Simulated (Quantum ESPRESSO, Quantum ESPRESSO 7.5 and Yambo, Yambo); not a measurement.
**Te2W (2H monolayer): G0W0 with and without spin-orbit coupling**

Is the spin-orbit change of the gap of Te2W (2H monolayer) the same in DFT and in GW?

Program: Quantum ESPRESSO 7.5 and Yambo 5.3.0. Level of theory: PBE and many-body steps on it, plane waves. Results are calculated unless marked as measured.

### 1. The structure

The cell holds 3 atoms: 1 W and 2 Te. Cell: a = 3.563 Å, b = 3.563 Å, c = 17.000 Å, α = 90.0°, β = 90.0°, γ = 120.0°. Vacuum lies along c.

As a file:

```cif
data_structure
_symmetry_space_group_name_H-M 'P 1'
_symmetry_Int_Tables_number 1
_cell_length_a 3.5632
_cell_length_b 3.5632
_cell_length_c 17.0000
_cell_angle_alpha 90.000
_cell_angle_beta 90.000
_cell_angle_gamma 120.000
_cell_volume 186.92
loop_
_atom_site_label
_atom_site_type_symbol
_atom_site_fract_x
_atom_site_fract_y
_atom_site_fract_z
_atom_site_occupancy
W1 W 0.33333 0.66667 0.50000 1
Te2 Te 0.66667 0.33333 0.60682 1
Te3 Te 0.66667 0.33333 0.39318 1
```

The structure was relaxed with PBE. The runs that relaxed it are not among those shown. Spin-orbit coupling is left out unless a step names it.

### 2. Empty states on the mesh, 6×6×1 mesh, 92 bands

This step: Quantum ESPRESSO 7.5; DFT, PBE, plane waves, norm-conserving pseudopotentials.

The sums over transitions need many empty states on a uniform mesh; this step solves for them.

Input file pw.in:

```
&control
  calculation = 'nscf'
  prefix = 'x'
  outdir = 'o'
  pseudo_dir = 'pseudo'
/
&system
  ibrav = 0
  nat = 3
  ntyp = 2
  ecutwfc = 88.0
  nbnd = 92
  force_symmorphic = .true.
/
&electrons
  conv_thr = 1e-9
  electron_maxstep = 80
  diago_full_acc = .true.
  diago_thr_init = 5e-6
/
ATOMIC_SPECIES
  W 183.84 W.upf
  Te 127.6 Te.upf
CELL_PARAMETERS angstrom
  3.5631812421 -0.0000000000 0.0000000000
  -1.7815906210 3.0858054739 0.0000000000
  0.0000000000 0.0000000000 17.0000000000
ATOMIC_POSITIONS crystal
  W 0.3333333333 0.6666666667 0.5000000000
  Te 0.6666666667 0.3333333333 0.6068176499
  Te 0.6666666667 0.3333333333 0.3931823501
K_POINTS automatic
  6 6 1 0 0 0
```

On the command line:

```sh
$ OMP_NUM_THREADS=1 mpirun -n 4 pw.x -nk 4 -in pw.in > pw.out
```

What it wrote:

```text
Program PWSCF v.7.5 starts

     This program is part of the open-source Quantum ESPRESSO suite
     for quantum simulation of materials; please cite
         "P. Giannozzi et al., J. Phys.:Condens. Matter 21 395502 (2009);
         "P. Giannozzi et al., J. Phys.:Condens. Matter 29 465901 (2017);
         "P. Giannozzi et al., J. Chem. Phys. 152 154105 (2020);
     in publications or presentations arising from this work. More details at

     Atomic positions and unit cell read from directory:
     o/x.save/

     Message from routine setup:
[...]
-156.3915-156.3915-106.4381-106.4381-106.4380-106.4380-106.3765-106.3764
[...]
22.8952  22.9865  23.3474  23.4465  24.0132  24.4998  24.7969  25.0285
    25.2816  25.8254  26.6908  26.8281  26.8802  27.1118  27.6545  27.8655
    27.9981  28.8316  29.1655  29.4152

          k = 0.0000-0.5774 0.0000 ( 17584 PWs)   bands (ev):

     [... further k-points ...]

     highest occupied, lowest unoccupied level (ev):     2.9039    3.9555

     XML data file, pseudopotentials, collected wavefunctions

=------------------------------------------------------------------------------=
   JOB DONE.
=------------------------------------------------------------------------------=
```

Elapsed: 55 s, on 4 MPI ranks of Arm Neoverse V1, shared host; peak memory 0.97 GiB; 3.6 min of CPU time.

This step gave:

```
gap                                                           : 1.052 eV
k of the valence top                                          : 0.3333, 0.3333, 0
k of the conduction bottom                                    : 0.3333, 0.3333, 0
least direct gap                                              : 1.052 eV
k points computed                                             : 7
lowest point of the top converged band, above the valence top : 24.05 eV
```

On this mesh the gap is 1.052 eV.

The density comes from a self-consistent run that is not shown.

### 3. Conversion and set-up

This step: Yambo 5.3.0; conversion and set-up on PBE, plane waves, norm-conserving pseudopotentials.

The states are converted to the many-body program's format and the q mesh is built.

On the command line:

```sh
$ (cd o/x.save; p2y > p2y.log; mv SAVE ../..); yambo > setup.log
```

What it wrote:

```text
 Yambo, version 5.3.0

 [02] CORE Variables Setup
 =========================

  [02.01] Unit cells
  ==================

  Cell kind             :  HCP
  Atoms in the cell     :  W  Te
  number of W  atoms    :  1
  number of Te atoms    :  2

  List of atomic masses
  Mass of W     :  183.8400
  Mass of Te    :  127.6000

  List of atomic coordinates    : [cc]
  W1       : -0.27368E-09   3.8876       16.063      order 1
  Te1       :   3.36672   1.94378  19.49423  order 2
  Te2       :   3.36672   1.94378  12.63112  order 3

[...]
BZ  Q-points                                      :   36

 K/Q-points units:
 rlu = crystal or reduced units; cc = cartesian coordinates; iku = interal k-units

 Q [1]          [rlu]:  0.000000  0.000000  0.000000
 Q [2]          [rlu]: -0.18143E-16  0.16667       0.0000
 Q [3]          [rlu]: -0.36286E-16  0.33333       0.0000
 Q [4]          [rlu]:  0.54429E-16 -0.50000       0.0000
 Q [5]          [rlu]:  0.166667  0.166667  0.000000
 Q [6]          [rlu]:  0.166667  0.333333  0.000000
 Q [7]          [rlu]:  0.333333  0.333333  0.000000

  [03.01] X indexes
  =================

   [03.01.01] Sigma indexes
   ========================

 [06] Game Over & Game summary
```

### 4. Scalar-relativistic

G0W0 replaces the xc potential by the self-energy, built once from these orbitals. Only a window of levels is corrected, while the sums run over the empty bands that the input names.

This step: G0W0 on PBE, plane waves, norm-conserving pseudopotentials.

Input file gw1.in:

```
HF_and_locXC
gw0
dyson
ppa
em1d
rim_cut
rim_w
RandQpts= 3000000
RandGvec= 100 RL
CUTGeo= "slab z"
RandGvecW= 9 RL
EXXRLvcs= 88 Ry
VXCRLvcs= 352 Ry
Chimod= "HARTREE"
% BndsRnXp
 1 | 92 |
%
NGsBlkXp= 5.5 Ry
% LongDrXp
 1 | 1 | 0 |
%
% GbndRnge
 1 | 92 |
%
DysSolver= "n"
ExtendOut
PPAPntXp= 27.21138 eV
% QPkrange
 7 | 7 | 30 | 33 |
 1 | 1 | 30 | 33 |
%
```

On the command line:

```sh
$ OMP_NUM_THREADS=1 mpirun -n 4 yambo -F gw1.in -J gw1 -C gw1 > gw1.log
```

What it wrote:

```text
 Yambo, version 5.3.0

 [02] CORE Variables Setup
 =========================

  [... cell, symmetries and grids as in the set-up ...]

  [02.05] Energies & Occupations
  ==============================

  [X] === General ===
  [X] Electronic Temperature                        :  0.000000  0.000000 [eV K]
  [X] Bosonic    Temperature                        :  0.000000  0.000000 [eV K]
  [X] Finite Temperature mode                       : no
  [X] El. density                                   :  0.33169E+24 [cm-3]
  [X] Fermi Level                                   :  2.903854 [eV]

  [X] === Gaps and Widths ===
  [X] Conduction Band Min                           :  1.051632 [eV]
  [X] Valence Band Max                              :  0.000000 [eV]
  [X] Filled Bands                                  :  31
  [X] Empty Bands                                   :   32   92
  [X] Direct Gap                                    :  1.051632 [eV]
  [X] Direct Gap localized at k                     :   7
  [X] Indirect Gap                                  :  1.051632 [eV]
  [X] Indirect Gap between kpts                     :   7   7
  [X] Last valence band width                       :  0.859828 [eV]
  [X] 1st conduction band width                     :  1.956923 [eV]

 [03] Transferred momenta grid and indexing
 ==========================================

 IBZ Q-points                                      :   7
 BZ  Q-points                                      :   36

 K/Q-points units:
 rlu = crystal or reduced units; cc = cartesian coordinates; iku = interal k-units

 Q [1]          [rlu]:  0.000000  0.000000  0.000000
 Q [2]          [rlu]: -0.18143E-16  0.16667       0.0000
 Q [3]          [rlu]: -0.36286E-16  0.33333       0.0000
 Q [4]          [rlu]:  0.54429E-16 -0.50000       0.0000
 Q [5]          [rlu]:  0.166667  0.166667  0.000000
 Q [6]          [rlu]:  0.166667  0.333333  0.000000
 Q [7]          [rlu]:  0.333333  0.333333  0.000000

 [04] Coloumb potential Random Integration (RIM)
 ===============================================

 Performing RIM of v_slab

  [04.01] RIM initialization
  ==========================

  * Diagonal components only detected *

  8 x (sBL volume)        :  0.043699 [a.u.]
  sBZ random points       :  3000000
  Points outside the sBZ  :  24001124
  RL volume               :  0.196647 [a.u.]
  Integrated volume       :  0.196638 [a.u.]

  [04.02] RIM integrals
  =====================

  Gamma point sphere radius             :  0.042166 [a.u.]
  Points outside the sphere             :  2398760
  [Int_sBZ(q=0) 1/q^2]*(Vol_sBZ)^(-1/3) =:  7.597064
                                 should be <:  7.795600

  Summary of Coulomb integrals for non-metallic bands |Q|[au] RIM/Bare

  Q [1] 0.100000E-4 0.974532 * Q [2] 0.179581 1.053537
  Q [5] 0.311044 1.038070 * Q [3] 0.359163 1.031120
  Q [6] 0.475128 1.019383 * Q [4] 0.538744 1.015635
  Q [7] 0.622088 1.011488
  Non-periodic chartesian directions : none
  Optical renormalization            :  32.12534 [au]
  Polarizability dimension           : length

 [05] Coloumb potential CutOffslab
 =================================

 Cut directionsZ
 Slab Cutoff:Z
 Symmetry test passed : yes

 [06] Dipoles
 ============

  [06.01] Setup: observables and procedures
  =========================================

  [WARNING] [x,Vnl] slows the Dipoles computation. To neglect it rename the ns.kb_pp file

 [07] Dynamic Dielectric Matrix (PPA)
 ====================================

 [WR./gw1//ndb.pp]---------------------------------------------------------------
  Brillouin Zone Q/K grids (IBZ/BZ)                :    7   36    7   36
  RL vectors                                       :  21101 [WF]
  Coulomb cutoff potential                         : slab z
  Electronic Temperature                           :  0.000000 [K]
  Bosonic    Temperature                           :  0.000000 [K]
  PPA    diel. fun.  energies                      : Perdew, Burke & Ernzerhof(X)+Perdew, Burke & Ernzerhof(C)
[...]
Local XC kind (lXC) : Perdew, Burke & Ernzerhof(X)+Perdew, Burke & Ernzerhof(C)
  Non-Local XC kind (nlXC) : Hartree-Fock

  Corrections @ K [1] :  [eV]
 <30|nlXC|30> = -16.56205 -0.11468E-17 <30|lXC|30> = -15.69476  0.000000
 <31|nlXC|31> = -14.81687 -0.13084E-16 <31|lXC|31> = -14.15363 -0.18882E-15
 <32|nlXC|32> = -10.57774  0.12465E-17 <32|lXC|32> = -14.71677 -0.47204E-16
 <33|nlXC|33> = -10.57774  0.39938E-17 <33|lXC|33> = -14.71677 -0.37763E-15

  Corrections @ K [7] :  [eV]
 <30|nlXC|30> = -16.28049 -0.12538E-16 <30|lXC|30> = -14.08999 -0.18882E-15
 <31|nlXC|31> = -14.70542 -0.68291E-17 <31|lXC|31> = -14.67974 -0.14161E-15
 <32|nlXC|32> = -11.44406 -0.11270E-17 <32|lXC|32> = -15.56507  0.59005E-17
 <33|nlXC|33> = -9.681066  0.35648E-18 <33|lXC|33> = -13.95711 -0.94408E-16

  [08.01] Hartree-Fock occupations report
  =======================================

  [Hartree-Fock] === General ===
  [Hartree-Fock] Electronic Temperature             :  0.000000  0.000000 [eV K]
  [Hartree-Fock] Bosonic    Temperature             :  0.000000  0.000000 [eV K]
  [Hartree-Fock] Finite Temperature mode            : no
  [Hartree-Fock] El. density                        :  0.33169E+24 [cm-3]
  [Hartree-Fock] Fermi Level                        :  2.903854 [eV]

  [Hartree-Fock] === Gaps and Widths ===
  [Hartree-Fock] Conduction Band Min                :  1.343402 [eV]
  [Hartree-Fock] Valence Band Max                   : -0.025682 [eV]
  [Hartree-Fock] Filled Bands                       :  31
  [Hartree-Fock] Empty Bands                        :   32   92
  [Hartree-Fock] Direct Gap                         :  1.972921 [eV]
  [Hartree-Fock] Direct Gap localized at k          :   5
  [Hartree-Fock] Indirect Gap                       :  1.369085 [eV]
  [Hartree-Fock] Indirect Gap between kpts          :   7   5
  [Hartree-Fock] Last valence band width            :  1.145660 [eV]
  [Hartree-Fock] 1st conduction band width          :  5.804181 [eV]

 [09] Dyson equation: Newton solver
 ==================================

  [09.01] RIM-W interpolation
  ===========================

  [WARNING] RIM-W works only for 2D semiconductors with slab cutoff
  Found compatible q grid: 2D
  q_min[ 1 ]:  0.16667      0.21503E-11   0.0000     [rlu]
   0.166667  0.083333  0.000000 [iku]
  q_min[ 2 ]:  0.18143E-16  0.16667       0.0000     [rlu]
   0.18143E-16  0.16667       0.0000     [iku]
  G-vectors :   9
  G-vectors loaded:   63
  Number of interpolated frequencies:  2

  Evaluating coefficients q = 0
  Evaluating coefficients q = 0

  [09.02] RIM-W integrals
  =======================

  8 x (sBL volume)        :  0.043699 [a.u.]
  sBZ random points       :  3000000
  Points outside the sBZ  :  24001124
  RL volume               :  0.196647 [a.u.]
  Integrated volume       :  0.196638 [a.u.]

  [09.03] RIM integrals
  =====================

  Comparison between head Wc = W - v averages: < Wc > [au] RIM-W/RIM

   < -Wc [Q = 1] > 0.427862E-1 0.852869E-4 * < -Wc [Q = 2] > 0.005414 0.005231
   < -Wc [Q = 3] > 0.966527E-3 0.948333E-3 * < -Wc [Q = 4] > 0.329588E-3 0.326237E-3
   < -Wc [Q = 5] > 0.001402 0.001369 * < -Wc [Q = 6] > 0.464042E-3 0.458983E-3
   < -Wc [Q = 7] > 0.222674E-3 0.221244E-3

  Comparison between head Wc = W - v averages: < Wc > [au] RIM-W/RIM

   < -Wc [G = 1,G`=0] > 0.427862E-1 0.852869E-4 * < -Wc [G = 2,G`=0] >-0.002463 0.000000
   < -Wc [G = 3,G`=0] >-0.002463 0.000000 * < -Wc [G = 4,G`=0] >-0.345471E-4  0.00000
   < -Wc [G = 5,G`=0] >-0.345471E-4  0.00000 * < -Wc [G = 6,G`=0] > 0.175103E-3  0.00000
   < -Wc [G = 7,G`=0] > 0.175103E-3  0.00000 * < -Wc [G = 8,G`=0] >-0.177991E-4  0.00000
   < -Wc [G = 9,G`=0] >-0.177991E-4  0.00000

 [10] G0W0 (W PPA)
 =================

 [  GW  ] Bands range     :    1   92
 [GW/PPA] G damping       :  0.100000 [eV]

 QP @ state[ 1 ] K range:  1  1
 QP @ state[ 1 ] b range:   30   33
 QP @ state[ 2 ] K range:   7   7
 QP @ state[ 2 ] b range:   30   33

  Sc/G bands                                       :    1   92
  Sc/G damping                                     :  0.100000 ev
  Sc bands terminator                              : no
  Sx RL components                                 :  17501

  QP @ state[ 1 ] K range                          :  1  1
  QP @ state[ 1 ] b range                          :   30   33
  QP @ state[ 2 ] K range                          :   7   7
  QP @ state[ 2 ] b range                          :   30   33
  GF energies kind                                 : Perdew, Burke & Ernzerhof(X)+Perdew, Burke & Ernzerhof(C)
  GF WF`s kind                                     : Perdew, Burke & Ernzerhof(X)+Perdew, Burke & Ernzerhof(C)
  Xs energies kind                                 : Perdew, Burke & Ernzerhof(X)+Perdew, Burke & Ernzerhof(C)
  Xs WF`s kind                                     : Perdew, Burke & Ernzerhof(X)+Perdew, Burke & Ernzerhof(C)

 [14] Game Over & Game summary
```

This step gave:

```
G0W0 gap on the points computed              : 1.763 eV
starting gap on the mesh                     : 1.052 eV
k of the valence top                         : 0.3333, 0.3333, 0
k of the conduction bottom                   : 0.3333, 0.3333, 0
least direct G0W0 gap on the computed points : 1.763 eV
Z at the valence top                         : 0.7306
Z at the conduction bottom                   : 0.7260
```

The gap on the mesh goes from 1.05 eV to 1.76 eV, a correction of +0.71 eV.

### 5. Empty states on the mesh, 6×6×1 mesh, 184 bands

This step: Quantum ESPRESSO 7.5; DFT, PBE with spin-orbit coupling, plane waves, norm-conserving pseudopotentials.

Edit pw.in of step 2 so:

```diff
@@ -11,4 +11,6 @@
   ecutwfc = 88.0
-  nbnd = 92
+  nbnd = 184
   force_symmorphic = .true.
+  noncolin = .true.
+  lspinorb = .true.
 /
```

On the command line:

```sh
$ OMP_NUM_THREADS=1 mpirun -n 4 pw.x -nk 4 -in pw.in > pw.out
```

What it wrote:

```text
[banner, memory and clock lines left out]
Program PWSCF v.7.5 starts

     Atomic positions and unit cell read from directory:
     o/x.save/

     Message from routine setup:
     using ibrav=0 with symmetry is DISCOURAGED, use correct ibrav instead

     G-vector sticks info

     bravais-lattice index     =            0
     lattice parameter (alat)  =       6.7334  a.u.
     unit-cell volume          =    1261.3975 (a.u.)^3
     number of atoms/cell      =            3
     number of atomic types    =            2
     number of electrons       =        62.00
[...]
[... 11 further rows ...]
[...]
k = 0.0000 0.3849 0.0000 ( 17580 PWs)   bands (ev):

  -156.2156-156.2156-156.2156-156.2156-113.0328-113.0328-113.0328-113.0328
  -103.3455-103.3455-103.3455-103.3455-103.3053-103.3053-103.3053-103.3053
[...]
[... 11 further rows ...]
    27.3518  27.3518  27.8311  27.8311  27.8890  27.8890  28.1898  28.1898
    28.3848  28.3848  29.0027  29.0027  29.3543  29.3543  29.7027  29.7029

          k = 0.0000-0.5774 0.0000 ( 17584 PWs)   bands (ev):

     [... further k-points ...]

     highest occupied, lowest unoccupied level (ev):     3.1924    3.9288

     XML data file, pseudopotentials, collected wavefunctions
```

The job ended after 3.5 min (4 MPI ranks; peak memory 2.6 GiB).

This step gave:

```yaml
gap: 0.7365 eV
k_of_the_valence_top: 0.3333, 0.3333, 0
k_of_the_conduction_bottom: 0.3333, 0.3333, 0
least_direct_gap: 0.7365 eV
k_points_computed: 7
lowest_point_of_the_top_converged_band_above_the_valence_top: 23.92 eV
```

On this mesh the gap is 0.736 eV.

The density comes from a self-consistent run that is not shown, made with spin-orbit coupling and fully relativistic files.

(Continued in part 2 of 2.)

[Paths, hosts, dates, memory and timing lines, banners, echoed tables and standing remarks are left out of the program output.]

[Logs are printed without paths, hosts, clocks, repeated set-up lines and the standing remarks that a program may print on its own settings, such as how far it seeks lower states.]

[Runs of the session that timed out or met a known fault of the program may be left out.]

[Hosts, paths, dates, database ids (printed as entryN), source tags and the programs' standing remarks are cut or masked in the printed files.]
